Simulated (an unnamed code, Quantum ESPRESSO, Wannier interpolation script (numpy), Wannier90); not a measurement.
# free-standing square Fe monolayer, spacing 2.822 A: Hall conductivities by two programs, part 2 of 2

The same cell of free-standing square Fe monolayer, spacing 2.822 A goes through two programs. Which numbers are robust?

unnamed code, and Quantum ESPRESSO with Wannier90; PBEsol, plane waves, spinors with spin–orbit coupling; Wannier interpolation.

So far, Hall conductivity along the spin axis (e²/h): step 4 (interpolation on dense meshes) -0.665.

## (8) Wannier90

Level of this step: PBEsol plane-wave DFT on spinors with spin-orbit coupling, PseudoDojo norm-conserving fully relativistic potentials; Wannier functions (Wannier90).

The subspace is chosen for smoothness across the zone with the frozen states kept; with no localisation steps the functions are the projections of the trial orbitals on that subspace.

File w.win:

```
num_wann = 18
num_bands = 81
exclude_bands = 1-8
dis_win_max = 24.86
dis_froz_max = 1.52
dis_num_iter = 100
dis_conv_tol = 1e-7
dis_mix_ratio = 0.8
num_iter = 0
conv_tol = 1e-6
conv_window = 4
num_print_cycles = 50
guiding_centres = true
spinors = true
spn_formatted = true
write_u_matrices = true
begin projections
f=0.000000,0.000000,0.500000:s;p;d
end projections
begin unit_cell_cart
ang
 2.82200000 0.00000000 0.00000000
 0.00000000 2.82200000 0.00000000
 0.00000000 0.00000000 14.00000000
end unit_cell_cart
begin atoms_frac
Fe 0.00000000 0.00000000 0.50000000
end atoms_frac
mp_grid = 5 5 1
begin kpoints
 0.0000000000 0.0000000000 0.0000000000
 0.0000000000 0.2000000000 0.0000000000
 0.0000000000 0.4000000000 0.0000000000
 ... (the rest of the uniform mesh)
end kpoints
```

Launch:

```sh
$ OMP_NUM_THREADS=1 mpirun -n 2 wannier90.x w > wannier90.out
```

Output:

```text
[excerpt: banners, tables of k-points and intermediate centres left out]
                                    SYSTEM
                                    ------
                              Lattice Vectors (Ang)
                    a_1     2.822000   0.000000   0.000000
                    a_2     0.000000   2.822000   0.000000
                    a_3     0.000000   0.000000  14.000000
                   Unit Cell Volume:     111.49158  (Ang^3)
                        Reciprocal-Space Vectors (Ang^-1)
                    b_1     2.226501   0.000000   0.000000
[...]
 All done: wannier90 exiting
```

Hardware: 2 MPI ranks of Arm Neoverse V2, shared host.

Read from the output:

- gauge-invariant spread: 16.28 Å²
- diagonal spread: 2.44e-5 Å²
- off-diagonal spread: 9.742 Å²
- total spread: 26.02 Å²

Interpolated by postw90 (geninterp) along a path through the zone, the model misses the run's bands near the Fermi energy by 35 meV r.m.s. (170 meV at most).

## (9) Berry-phase sums

The same sums are made on Wannier90's model.

A script takes Wannier90's subspace and gauge as they are, with no iterations of its own, and reads the exact spin matrices. Pairs of states closer than 0.02 eV are damped in the spin and orbital sums (the key broadening serves the optics alone). Meshes are rounded to multiples of the Wannier mesh, and the results are averaged over the point group, which imposes its zeros and equalities. The key l_leaves_out drops the listed p shells from the orbital operator. The cell holds 14.0 Å along the normal, vacuum included. Logs give S/cm of that cell; tables and results give the sheet's conductance, and components with a current or field along the normal have no meaning. The axis is that of the majority spin, which the programs print as a positive magnetization.

File berry.in:

```
seed = w
model = wannier90
reduce_mesh = true
fermi_energy = -1.48343
temperature = 300
threads = 2
electrons = 8
moments = 0.000 0.000 3.204
meshes = 60 60 1  125 125 1  185 185 1
outer_window = -6.44 24.86
frozen_window = -6.44 1.52
l_leaves_out = 2  # p shells of the metals
broadening = 0.2
plane = -0.5 -0.5 -0.0  1 0 0  0 1 0
plane_points = 61
node_window = 0.2
node_mesh = 14
```

Launch:

```sh
$ python berry.py berry.in
```

Output:

```text
Wannier interpolation of Berry-phase quantities

 bands 81, functions 18, k-points 25 (5 5 1), neighbours 6
 states in the outer window: 70 to 79; frozen: 12 to 14
 subspace: Omega_I = 16.2780 A^2 [...]; least singular value of the projections 3.09e-01; [...]; share on the trial orbitals 0.9614
 total spread 26.0196 A^2
   n      centre (A)                     spread (A^2)
   1    0.0000    0.0000    7.0000     2.0584
   2    0.0000    0.0000    7.0000     2.1325
   3    0.0000    0.0000    7.0000     3.1243
   4    0.0000    0.0000    7.0000     3.3761
   5    0.0000    0.0000    7.0000     2.2993
   6    0.0000    0.0000    7.0000     2.3973
[...]
sums are averaged over 16 operations of the point group (8 with time reversal)
 Fermi level of the model for 8 electrons at 300 K: -1.5157 eV (-32 meV from the typed one)
 model ready after 1 s

 anomalous Hall conductivity at the Fermi level (S/cm)
   mesh            T = 0: yz          zx          xy    |  T: yz          zx          xy       seconds   points summed
   60   60    1          0.0         0.0      -177.8  |         0.0         0.0      -197.3       0.9      3600
  125  125    1          0.0         0.0      -177.3  |         0.0         0.0      -196.8       0.6      2275
  185  185    1          0.0         0.0      -177.9  |         0.0         0.0      -197.1       1.2      4750
 mesh 60 60 1: spin Hall z:xy x:yz y:zx     -92.1       0.2       6.1; orbital     586.7    -101.9     -40.8; Nernst   0.000   0.000  -1.175
 mesh 125 125 1: spin Hall z:xy x:yz y:zx     -92.1       0.2       6.3; orbital     586.7    -101.9     -40.8; Nernst   0.000   0.000  -1.176
 mesh 185 185 1: spin Hall z:xy x:yz y:zx     -92.2       0.2       6.3; orbital     586.9    -101.9     -40.8; Nernst   0.000   0.000  -1.175
 largest part removed by the averaging on the shifted mesh 60 60 1 (noise of model and mesh): ahc 0, shc 0, ohc 0

 at the Fermi level, T = 300 K: states below 8.000, density of states 2.527 /eV a cell
 anomalous Nernst conductivity yz zx xy (A/(m K)):     0.000     0.000    -1.175
 plasma energies xx yy zz (eV):    3.455    3.455    0.000
 spin moment of the model (muB):    0.000    0.000    3.274
 orbital moment about the atoms (muB):   0.0000   0.0000   0.1674
 spin Hall conductivity ((hbar/e) S/cm); rows current, columns field
   x         0.0        0.0        0.0
             0.0        0.0        0.2
             0.0       -6.3        0.0
   y         0.0        0.0       -0.2
             0.0        0.0        0.0
             6.3        0.0        0.0
   z         0.0      -92.2        0.0
            92.2        0.0        0.0
             0.0        0.0        0.0
 orbital (atom-centred) Hall conductivity ((hbar/e) S/cm); rows current, columns field
   x         0.0        0.0        0.0
             0.0        0.0     -101.9
             0.0       40.8        0.0
   y         0.0        0.0      101.9
             0.0        0.0        0.0
           -40.8        0.0        0.0
   z         0.0      586.9        0.0
          -586.9        0.0        0.0
             0.0        0.0        0.0
[...]
curvature map on 61 x 61 points: largest |Omega| x y z (A^2)        0.0        0.0       16.4

 touching points of neighbouring bands within 0.2 eV: 7 found (0 s; the search isn't exhaustive)
    k (fractional)              lower band  E-EF (eV)  Chern number
   0.1539  -0.4184   0.0000        8       0.042 line or unresolved
  -0.4184   0.1539   0.0000        8       0.042 line or unresolved
  -0.2810   0.1683   0.0000        8      -0.163 line or unresolved
   0.1683  -0.2810   0.0000        8      -0.163 line or unresolved
  -0.2753  -0.1819   0.0000        8      -0.140 line or unresolved
  -0.1819  -0.2753   0.0000        8      -0.140 line or unresolved
   0.2394   0.2363   0.0000        8      -0.073 line or unresolved

 done after 4 s
```

Run time: 4.7 s. Hardware: 2 threads; peak memory 0.13 GiB.

Counting electrons on the dense mesh moves the Fermi energy by -32 meV from the typed one; the mesh and smearing of the self-consistent run and the miss of the model all enter. All sums of the script use the moved value.

The model follows the run's bands within 1.5 eV of the Fermi energy to 35 meV r.m.s. and 170 meV at worst, inside the 50 and 400 meV that were set as limits.

On the meshes from coarse to fine the Hall conductance at 300 K reads -0.713, -0.711 and -0.712 e²/h. The last step changes it by under 1 %, so at the Fermi energy the sum has settled for this model.

On the meshes from coarse to fine the spin Hall component z:xy at 300 K reads -0.333, -0.333 and -0.333 (hbar/e) e²/h. The last step changes it by under 1 %, so at the Fermi energy the sum has settled for this model.

## (10) Side by side

Potentials: norm-conserving in the unnamed code, norm-conserving in Quantum ESPRESSO (the same PseudoDojo files). Cutoffs 980 and 1047.6 eV, self-consistent meshes 7×7×1 and 7×7×1, smearing 0.05 and 0.05 eV.

```tsv
quantity	unnamed code	Quantum ESPRESSO
Hall conductivity, xy (e²/h)	-0.665	-0.712
Nernst conductivity, xy (nA/K)	-1.504	-1.645
spin Hall conductivity ((hbar/e) e²/h)	-0.31	-0.333
miss along the path near the Fermi energy, r.m.s. (eV)	0.04225	0.0352
```

The runs together. Anomalous Hall conductivity against shift of the Fermi energy, zero at the neutral filling:

```tsv
shift of the Fermi energy (eV)	unnamed code (e²/h)	Quantum ESPRESSO (e²/h)
-1.50	-0.087	-0.091
-1.40	-0.081	-0.084
-1.30	-0.078	-0.081
-1.20	-0.079	-0.082
-1.10	-0.082	-0.085
-1.00	-0.089	-0.091
-0.90	-0.099	-0.102
-0.80	-0.117	-0.118
-0.65	-0.162	-0.159
-0.55	-0.184	-0.174
-0.45	-0.198	-0.164
-0.35	-0.711	-0.542
-0.25	-1.58	-1.49
-0.15	-0.896	-1.17
-0.05	-0.949	-1.02
0.00	-0.665	-0.712
0.05	-0.426	-0.452
0.15	-0.193	-0.173
0.25	-0.095	-0.096
0.35	-0.056	-0.06
0.45	-0.022	-0.029
0.55	0.009	0.006
0.65	0.031	0.027
0.80	0.097	-0.059
0.90	0.501	0.482
1.00	0.139	0.156
1.10	0.15	0.163
1.20	0.126	0.138
1.30	0.027	0.051
1.40	0.01	0.015
1.50	0.089	0.098
```

## (11) A check by hand

The log gives -197.1 S/cm for a cell 14.00 Å high. A sheet's conductance is that value times the height: -197.1 S/cm × 14.00×10⁻⁸ cm = -2.759×10⁻⁵ S. One quantum is e²/h = 3.874×10⁻⁵ S, so the sheet carries -0.712 e²/h, whatever the vacuum.

## (12) Results

| Quantity | Value |
| --- | --- |
| Hall conductivity, xy, the unnamed code | -0.665 e²/h |
| Hall conductivity, xy, Quantum ESPRESSO | -0.712 e²/h |
| spin Hall conductivity, the unnamed code | -0.31 (hbar/e) e²/h |
| spin Hall conductivity, Quantum ESPRESSO | -0.333 (hbar/e) e²/h |

What this shows: The Hall conductivities, -0.665 and -0.712, differ by 6.6 % of the larger. The spin Hall conductivities, -0.31 and -0.333, differ by 6.9 % of the larger. A shift of the Fermi energy by ±0.1 eV moves the largest component of the unnamed-code model between -0.974 and -0.286 e²/h, so doping, disorder or another functional can change it much. Leaving out the off-diagonal position elements (the tight-binding limit) moves the Hall vector by 1.1 %. Over the scan the two curves (xy) lie furthest apart at a shift of -0.20 eV (-1.24 against -1.55), which is 20 % of the larger curve's peak. Both models are summed by one script on like meshes, so this tests the states and the Wannier functions, not the sum. The spin operators differ too: projected for the unnamed code, exact for Quantum ESPRESSO. The self-consistent runs give net moments of 3.24 and 3.24 μB a cell. In the results only the spin Hall component with the spin along the moments is given; where spin–orbit splittings are small, it also hangs on the damping of close pairs (0.02 eV here). Only the intrinsic part is computed; wherever there are carriers, scattering adds side-jump and skew parts of either sign. The typed magnetic state was kept; it was not shown to be the lowest, and a real sample may order otherwise. The atoms were not relaxed.

[Logs and program files are shortened in this print: banners, set-up blocks, solver, clock and traceback lines can be left out without a mark of their own.]

[Logs are printed without paths, hosts, clocks, repeated set-up lines and the standing remarks that a program may print on its own settings, such as how far it seeks lower states.]

[Hosts, paths, dates, database ids (printed as entryN), source tags and the programs' standing remarks are cut or masked in the printed files.]

[Where a cell is said to come from a database of computed structures, the database is the Materials Project.]

[Lattice constants of own cells that a recipe calls measured were typed without a cited source.]

[This study's Quantum ESPRESSO runs used version 7.5.]
